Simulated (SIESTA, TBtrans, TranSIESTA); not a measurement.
## Green-function transport: 11 atomic layers of Ge(001), Ge-terminated, between Pd(100) leads (relaxed at zero bias, lead layers held)

Which level of theory is enough for the transmission of 11 atomic layers of Ge(001), Ge-terminated, between Pd(100) leads (relaxed at zero bias, lead layers held)? The current runs along the third cell vector; the first and last atoms are layers of the leads.

Method: PBE, numerical atomic orbitals (DZP), PseudoDojo norm-conserving files converted to PSML; other levels are named step by step, in the first sound run; inputs show where later runs differ, in SIESTA 5.4.2, TranSIESTA 5.4.2 and TBtrans 5.4.2.

In doubt: a PseudoDojo file used here is known to give poor structures and forces, which bears on pressures, cells, forces and phonons.

## (1) The starting structure

The cell holds 37 atoms: 26 Pd and 11 Ge. Cell: a = 3.940 Å, b = 3.940 Å, c = 42.067 Å, α = 90.0°, β = 90.0°, γ = 90.0°. Regions: left electrode layer, 8 atoms (8 Pd); scattering region, 21 atoms (10 Pd and 11 Ge); right electrode layer, 8 atoms (8 Pd). The structure's axis is c.

## (2) Relaxing the channel

The cell was put together by a script, and a conductance hangs on how the channel binds, so the channel relaxes first, in a cell of fixed length. The input lists the atoms that are held; the electrode layers are among them, since they must match the electrode run.

Input file RELAX.fdf:

```
SystemLabel RELAX
NumberOfAtoms 37
NumberOfSpecies 2
%block ChemicalSpeciesLabel
  1 46 Pd
  2 32 Ge
%endblock ChemicalSpeciesLabel
LatticeConstant 1.0 Ang
%block LatticeVectors
  3.940000 0.000000 0.000000
  0.000000 3.940000 0.000000
  0.000000 0.000000 42.067438
%endblock LatticeVectors
AtomicCoordinatesFormat Ang
%block AtomicCoordinatesAndAtomicSpecies
  0.000000 0.000000 0.985000 1
  1.970000 1.970000 0.985000 1
  1.970000 0.000000 2.955000 1
  0.000000 1.970000 2.955000 1
  0.000000 0.000000 4.925000 1
  1.970000 1.970000 4.925000 1
  1.970000 0.000000 6.895000 1
  0.000000 1.970000 6.895000 1
  0.000000 0.000000 8.865000 1
  1.970000 1.970000 8.865000 1
  1.970000 0.000000 10.835000 1
  0.000000 1.970000 10.835000 1
  0.000000 0.000000 12.637221 2
  1.970000 0.000000 14.119521 2
  1.970000 1.970000 15.601820 2
  0.000000 1.970000 17.084120 2
  0.000000 0.000000 18.566420 2
  1.970000 0.000000 20.048719 2
  1.970000 1.970000 21.531019 2
  0.000000 1.970000 23.013319 2
  0.000000 0.000000 24.495618 2
  1.970000 0.000000 25.977918 2
  1.970000 1.970000 27.460218 2
  1.970000 0.000000 29.262438 1
  0.000000 1.970000 29.262438 1
  0.000000 0.000000 31.232438 1
  1.970000 1.970000 31.232438 1
  1.970000 0.000000 33.202438 1
  0.000000 1.970000 33.202438 1
  0.000000 0.000000 35.172438 1
  1.970000 1.970000 35.172438 1
  1.970000 0.000000 37.142438 1
  0.000000 1.970000 37.142438 1
  0.000000 0.000000 39.112438 1
  1.970000 1.970000 39.112438 1
  1.970000 0.000000 41.082438 1
  0.000000 1.970000 41.082438 1
%endblock AtomicCoordinatesAndAtomicSpecies
XC.Functional GGA
XC.Authors PBE
PAO.BasisSize DZP
PAO.EnergyShift 0.01 Ry
PAO.SplitNorm 0.15
Mesh.Cutoff 250 Ry
ElectronicTemperature 800 K
Spin non-polarized
MaxSCFIterations 70
SCF.MustConverge true
SCF.DM.Tolerance 0.001
SCF.H.Tolerance 0.01 eV
SCF.Mixer.Method Pulay
SCF.Mixer.Weight 0.05
SCF.Mixer.History 10
WriteMullikenPop 1
%block kgrid.MonkhorstPack
  5 0 0 0.0
  0 5 0 0.0
  0 0 1 0.0
%endblock kgrid.MonkhorstPack
Diag.ParallelOverK true
MD.TypeOfRun Broyden
MD.Steps 16
MD.MaxForceTol 0.08 eV/Ang
MD.MaxDispl 0.15 Ang
Geometry.Must.Converge false
WriteForces true
WriteMDXmol true
%block Geometry.Constraints
  atom [1 -- 8]
  atom [30 -- 37]
%endblock Geometry.Constraints
```

Run with:

```sh
OMP_NUM_THREADS=1 mpirun -n 4 siesta RELAX.fdf > relax.out
```

Log:

```text
[set-up: chosen lines alone; mixer, timer, moment and ruler lines and repeats of a warning are left out throughout]
                           *  WELCOME TO SIESTA  *
reinit: Reading from file RELAX.fdf
reinit: System Label: RELAX
Semicore shell(s) with  8 electrons included in the valence for Pd
Semicore shell(s) with 10 electrons included in the valence for Ge
%block PAO.Basis                 # Define Basis set
# WARNING: This information might be incomplete!
Pd                    5                    # Species label, number of l-shells
 n=4   0   1                         # n, l, Nzeta
   2.568
   1.000
 n=5   0   2                         # n, l, Nzeta
   7.504      5.540
   1.000      1.000
 n=4   1   1                         # n, l, Nzeta
   2.914
   1.000
 n=5   1   1                         # n, l, Nzeta
   7.504
   1.000
 n=4   2   2                         # n, l, Nzeta
   4.908      3.224
   1.000      1.000
Ge                    4                    # Species label, number of l-shells
 n=4   0   2                         # n, l, Nzeta
   5.264      3.748
   1.000      1.000
 n=4   1   2                         # n, l, Nzeta
   6.996      5.083
   1.000      1.000
 n=3   2   1                         # n, l, Nzeta
   2.782
   1.000
 n=4   2   1                         # n, l, Nzeta
   6.996
   1.000
%endblock PAO.Basis
siesta: System type = bulk
initatomlists: Number of atoms, orbitals, and projectors:     37   692   666
redata: Spin configuration                          = none
redata: Mesh Cutoff                                 =   250.0000 Ry
redata: Max. number of SCF Iter                     =       70
Total number of electrons:   622.000000
siesta: k-grid: Number of k-points = 13
  [ 1 -- 8 ]
  [ 30 -- 37 ]
                        Begin Broyden opt. move =      0
Attempting to read DM from file... Failed...
InitMesh: MESH = 40 x 40 x 432 = 691200
InitMesh: Mesh cutoff (required, used) =   250.000   284.859 Ry
[...]
iscf     Eharris(eV)        E_KS(eV)     FreeEng(eV)     dDmax    Ef(eV) dHmax(eV)
   scf:    1  -121683.736392  -122298.998347  -122299.688223  0.913697 -4.762330113.925819
   scf:    2    44487.231135   -69127.018416   -69127.598401  1.160941 -1.970563**********
   scf:    3  -113349.057434  -122026.438744  -122027.066667  1.142540 -4.291598167.791781
   scf:    4  -122629.118005  -122529.829575  -122530.633101  0.171479 -4.594327 35.265790
   scf:    5  -122536.096017  -122533.202529  -122534.008432  0.011479 -4.597386 31.815489
   scf:    6  -122517.380276  -122530.760784  -122531.569127  0.023226 -4.595419 33.038407
   scf:    7  -122555.918437  -122551.981180  -122552.810552  0.047522 -4.589699  9.133042
   scf:    8  -122543.126289  -122550.459103  -122551.293450  0.056773 -4.649240 13.857558
   scf:    9  -122554.479235  -122554.087074  -122554.932144  0.027465 -4.657848  4.375441
   scf:   10  -122329.854083  -122480.774546  -122481.573872  0.156202 -4.691808 73.249150
   scf:   11  -122570.555433  -122533.973499  -122534.814407  0.047770 -4.760243 38.836216
   scf:   12  -122553.034566  -122554.806338  -122555.646212  0.066733 -4.820431  1.732632
[... 110 or more further cycles, with the geometry moves between them ...]
   scf:    5  -122564.450963  -122538.729892  -122539.523343  0.029196 -4.852950 30.725910
   scf:    6  -122559.469253  -122554.969552  -122555.776572  0.026585 -4.848157  5.044271
   scf:    7  -122555.112341  -122555.459931  -122556.268324  0.006444 -4.846514  1.963506
   scf:    8  -122554.559293  -122555.103708  -122555.912128  0.003422 -4.846363  5.226165
   scf:    9  -122555.468788  -122555.517496  -122556.324454  0.005858 -4.849865  0.317338
   scf:   10  -122555.511338  -122555.518199  -122556.325219  0.000867 -4.849844  0.300751
   scf:   11  -122555.515205  -122555.516845  -122556.323919  0.000259 -4.849711  0.406077
   scf:   12  -122555.520918  -122555.519823  -122556.326890  0.000351 -4.849633  0.094570
   scf:   13  -122555.520027  -122555.519990  -122556.327069  0.000235 -4.849531  0.025164
   scf:   14  -122555.519961  -122555.519979  -122556.327077  0.000124 -4.849433  0.024948
   scf:   15  -122555.519979  -122555.519981  -122556.327088  0.000087 -4.849394  0.010201
   scf:   16  -122555.519970  -122555.519976  -122556.327089  0.000059 -4.849371  0.009360
SCF Convergence by DM+H criterion
max |DM_out - DM_in|         :     0.0000588782
max |H_out - H_in|      (eV) :     0.0093596328
SCF cycle converged after 16 iterations
[...]
siesta: E_KS(eV) =          -122555.5200
[...]
Max    0.063162    constrained
[...]
outcoor: Relaxed atomic coordinates (Ang):
[...]
siesta: Final energy (eV):
siesta:  Band Struct. =  -18736.241333
siesta:       Kinetic =   52205.912311
siesta:       Hartree =  190429.744896
siesta:         Edftu =       0.000000
siesta:       Eso     =       0.000000
siesta:    Ext. field =       0.000000
siesta:         Exch. =  -20302.434949
siesta:         Corr. =   -1192.582380
siesta:     Bulk bias =       0.000000
siesta:   Exch.-corr. =  -21495.017329
siesta:  Ion-electron = -435070.766239
siesta:       Ion-ion =   91374.606386
siesta:       Ekinion =       0.000000
siesta: D3 dispersion =       0.000000
siesta:         Total = -122555.519976
siesta:         Fermi =      -4.849371
[...]
WARNING: BASIS_ENTHALPY and BASIS_HARRIS_ENTHALPY files are deprecated. They will be removed in future releases.
[...]
Job completed
Job completed
```

The job ended after 17 min (4 MPI ranks of Arm Neoverse V1, shared host; peak memory 1.5 GiB).

The steps of the relaxation:

| step | energy less that of the first step (eV) |
| --- | --- |
| 1 | 0.0000 |
| 2 | -0.2038 |
| 3 | -0.4894 |
| 4 | -0.4928 |
| 5 | -0.5086 |
| 6 | -0.5096 |

The atoms that moved most (Å):

| atom | dx | dy | dz | length |
| --- | --- | --- | --- | --- |
| Ge23 | 0.000 | 0.000 | 0.186 | 0.186 |
| Ge13 | 0.000 | 0.000 | -0.185 | 0.185 |
| Pd12 | 0.000 | 0.000 | 0.076 | 0.076 |
| Pd25 | 0.000 | 0.000 | -0.075 | 0.075 |
| Ge20 | 0.000 | 0.000 | -0.022 | 0.022 |
| Ge16 | 0.000 | 0.000 | 0.022 | 0.022 |
| Pd9 | 0.000 | 0.000 | 0.019 | 0.019 |
| Pd27 | 0.000 | 0.000 | -0.016 | 0.016 |

Final coordinates:

```xyz
37
Lattice="3.9400 0.0000 0.0000 0.0000 3.9400 0.0000 0.0000 0.0000 42.0674" Properties=species:S:1:pos:R:3 pbc="T T T"
Pd    0.0000    0.0000    0.9850
Pd    1.9700    1.9700    0.9850
Pd    1.9700    0.0000    2.9550
Pd    0.0000    1.9700    2.9550
Pd    0.0000    0.0000    4.9250
Pd    1.9700    1.9700    4.9250
Pd    1.9700    0.0000    6.8950
Pd    0.0000    1.9700    6.8950
Pd    0.0000    0.0000    8.8840
Pd    1.9700    1.9700    8.8608
Pd    1.9700    0.0000   10.8330
Pd    0.0000    1.9700   10.9115
Ge    0.0000    0.0000   12.4518
Ge    1.9700    0.0000   14.1162
Ge    1.9700    1.9700   15.6037
Ge    0.0000    1.9700   17.1061
Ge    0.0000    0.0000   18.5757
Ge    1.9700    0.0000   20.0486
Ge    1.9700    1.9700   21.5216
Ge    0.0000    1.9700   22.9913
Ge    0.0000    0.0000   24.4940
Ge    1.9700    0.0000   25.9821
Ge    1.9700    1.9700   27.6457
Pd    1.9700    0.0000   29.2663
Pd    0.0000    1.9700   29.1877
Pd    0.0000    0.0000   31.2399
Pd    1.9700    1.9700   31.2162
Pd    1.9700    0.0000   33.1969
Pd    0.0000    1.9700   33.2117
Pd    0.0000    0.0000   35.1724
Pd    1.9700    1.9700   35.1724
Pd    1.9700    0.0000   37.1424
Pd    0.0000    1.9700   37.1424
Pd    0.0000    0.0000   39.1124
Pd    1.9700    1.9700   39.1124
Pd    1.9700    0.0000   41.0824
Pd    0.0000    1.9700   41.0824
```

Numbers from this step:

```
free energy                            : -122556.3271 eV
Fermi energy                           : -4.849 eV
orbitals                               : 692
largest force component on a free atom : 0.06316 eV/Å
geometry steps                         : 7
```

The path lists 6 of the run's 7 geometries; the energy of the last one is missing from the table. From the first geometry to the last the energy changes by -0.513 eV.

## (3) The electrode

This step: PBE, numerical atomic orbitals (DZP), PseudoDojo norm-conserving files converted to PSML; periodic bulk run (SIESTA 5.4.2).

System of this step: principal layer of the lead. The structure is cubic, space group Fm-3m (No. 225). Conventional cell: a = 3.940 Å, b = 3.940 Å, c = 3.940 Å, α = 90.00°, β = 90.00°, γ = 90.00°. Nearest to Pd lie 12 Pd at 2.79 Å.

The half-infinite leads enter through self-energies, which come from the Hamiltonian of one bulk principal layer. This run also gives the lead's Fermi level, to which the junction is matched.

Input file ELEC.fdf:

```
SystemLabel ELEC
NumberOfAtoms 8
NumberOfSpecies 2
%block ChemicalSpeciesLabel
  1 46 Pd
  2 32 Ge
%endblock ChemicalSpeciesLabel
LatticeConstant 1.0 Ang
%block LatticeVectors
  3.940000 0.000000 0.000000
  0.000000 3.940000 0.000000
  0.000000 0.000000 7.880000
%endblock LatticeVectors
AtomicCoordinatesFormat Ang
%block AtomicCoordinatesAndAtomicSpecies
  0.000000 0.000000 0.985000 1
  1.970000 1.970000 0.985000 1
  1.970000 0.000000 2.955000 1
  0.000000 1.970000 2.955000 1
  0.000000 0.000000 4.925000 1
  1.970000 1.970000 4.925000 1
  1.970000 0.000000 6.895000 1
  0.000000 1.970000 6.895000 1
%endblock AtomicCoordinatesAndAtomicSpecies
XC.Functional GGA
XC.Authors PBE
PAO.BasisSize DZP
PAO.EnergyShift 0.01 Ry
PAO.SplitNorm 0.15
Mesh.Cutoff 300 Ry
ElectronicTemperature 300 K
Spin non-polarized
MaxSCFIterations 200
SCF.MustConverge true
SCF.DM.Tolerance 0.0001
SCF.H.Tolerance 0.001 eV
SCF.Mixer.Method Pulay
SCF.Mixer.Weight 0.05
SCF.Mixer.History 10
WriteMullikenPop 1
%block kgrid.MonkhorstPack
  8 0 0 0.0
  0 8 0 0.0
  0 0 12 0.0
%endblock kgrid.MonkhorstPack
Diag.ParallelOverK true
TS.HS.Save true
TS.DE.Save true
```

Run with:

```sh
OMP_NUM_THREADS=1 mpirun -n 4 siesta ELEC.fdf > dzp.lead.out
```

Log:

```text
[set-up: chosen lines alone; mixer, timer, moment and ruler lines and repeats of a warning are left out throughout]
                           *  WELCOME TO SIESTA  *
reinit: Reading from file ELEC.fdf
reinit: System Label: ELEC
Semicore shell(s) with  8 electrons included in the valence for Pd
Semicore shell(s) with 10 electrons included in the valence for Ge
%block PAO.Basis                 # Define Basis set
# WARNING: This information might be incomplete!
Pd                    5                    # Species label, number of l-shells
 n=4   0   1                         # n, l, Nzeta
   2.568
   1.000
 n=5   0   2                         # n, l, Nzeta
   7.504      5.540
   1.000      1.000
 n=4   1   1                         # n, l, Nzeta
   2.914
   1.000
 n=5   1   1                         # n, l, Nzeta
   7.504
   1.000
 n=4   2   2                         # n, l, Nzeta
   4.908      3.224
   1.000      1.000
Ge                    4                    # Species label, number of l-shells
 n=4   0   2                         # n, l, Nzeta
   5.264      3.748
   1.000      1.000
 n=4   1   2                         # n, l, Nzeta
   6.996      5.083
   1.000      1.000
 n=3   2   1                         # n, l, Nzeta
   2.782
   1.000
 n=4   2   1                         # n, l, Nzeta
   6.996
   1.000
%endblock PAO.Basis
siesta: System type = bulk
initatomlists: Number of atoms, orbitals, and projectors:      8   152   144
redata: Spin configuration                          = none
redata: Mesh Cutoff                                 =   300.0000 Ry
redata: Max. number of SCF Iter                     =      200
Total number of electrons:   144.000000
siesta: k-grid: Number of k-points = 424
Attempting to read DM from file... Failed...
InitMesh: MESH = 48 x 48 x 90 = 207360
InitMesh: Mesh cutoff (required, used) =   300.000   360.524 Ry
[...]
iscf     Eharris(eV)        E_KS(eV)     FreeEng(eV)     dDmax    Ef(eV) dHmax(eV)
   scf:    1   -29450.066745   -29485.292289   -29485.331885  0.466571 -4.824968  2.659064
   scf:    2   -29486.029108   -29485.668582   -29485.708199  0.018758 -4.911695  2.321378
   scf:    3   -29487.309479   -29486.851105   -29486.894308  0.125806 -5.512921  0.027051
   scf:    4   -29486.844147   -29486.848242   -29486.892102  0.005801 -5.543916  0.088212
   scf:    5   -29486.850481   -29486.850116   -29486.894755  0.006351 -5.534620  0.002425
   scf:    6   -29486.848281   -29486.849373   -29486.894194  0.002843 -5.549142  0.050518
   scf:    7   -29486.850560   -29486.850156   -29486.894755  0.002949 -5.534422  0.003205
   scf:    8   -29486.850127   -29486.850142   -29486.894756  0.000171 -5.535401  0.000379
mix: Pulay -- inversion failed, > SVD [rank/size] 4 / 7
   scf:    9   -29486.850152   -29486.850147   -29486.894757  0.000037 -5.535517  0.000171
SCF Convergence by DM+H criterion
max |DM_out - DM_in|         :     0.0000367668
max |H_out - H_in|      (eV) :     0.0001705798
SCF cycle converged after 9 iterations
[...]
siesta: E_KS(eV) =           -29486.8501
[...]
Max    0.006461    constrained
[...]
siesta: Final energy (eV):
siesta:  Band Struct. =   -4726.571936
siesta:       Kinetic =    9874.526635
siesta:       Hartree =    5747.681278
siesta:         Edftu =       0.000000
siesta:       Eso     =       0.000000
siesta:    Ext. field =       0.000000
siesta:         Exch. =   -4340.853594
siesta:         Corr. =    -261.008606
siesta:     Bulk bias =       0.000000
siesta:   Exch.-corr. =   -4601.862201
siesta:  Ion-electron =  -22291.705460
siesta:       Ion-ion =  -18215.490399
siesta:       Ekinion =       0.000000
siesta: D3 dispersion =       0.000000
siesta:         Total =  -29486.850147
siesta:         Fermi =      -5.535517
[...]
WARNING: BASIS_ENTHALPY and BASIS_HARRIS_ENTHALPY files are deprecated. They will be removed in future releases.
[...]
Mulliken Atomic Populations:
Atom #   charge [q] valence [e]  Species
     1     0.000000   18.000000  Pd
     2     0.000000   18.000000  Pd
     3     0.000000   18.000000  Pd
     4     0.000000   18.000000  Pd
     5    -0.000000   18.000000  Pd
     6    -0.000000   18.000000  Pd
     7    -0.000000   18.000000  Pd
     8    -0.000000   18.000000  Pd
--------------------
 Total    -0.000000
[...]
Job completed
Job completed
```

The job ended after 30 s (4 MPI ranks; peak memory 0.84 GiB).

Numbers from this step:

```
free energy                                    : -29486.8948 eV
Fermi energy                                   : -5.536 eV
orbitals                                       : 152
largest coupling past the next principal layer : 0 eV
```

SIESTA lists orbital radii in bohr. The longest on the lead's atoms, 7.50 bohr, is 3.97 Å, so two such orbitals overlap up to 7.94 Å; the nearest atoms of layers two apart are 10.05 Å apart. The projectors of the pseudopotentials let the Hamiltonian reach a little farther than the overlap.

The open system couples each principal layer to its neighbours alone. The stored Hamiltonian has no element past the next layer.

(Part 1 of 4 ends here.)

[Logs are printed without paths, hosts, clocks, repeated set-up lines and the standing remarks that a program may print on its own settings, such as how far it seeks lower states.]

[Hosts, paths, dates, database ids (printed as entryN), source tags and the programs' standing remarks are cut or masked in the printed files.]

[The hand estimate by Mott's formula is printed only where it lies within 25 % of the full integral.]
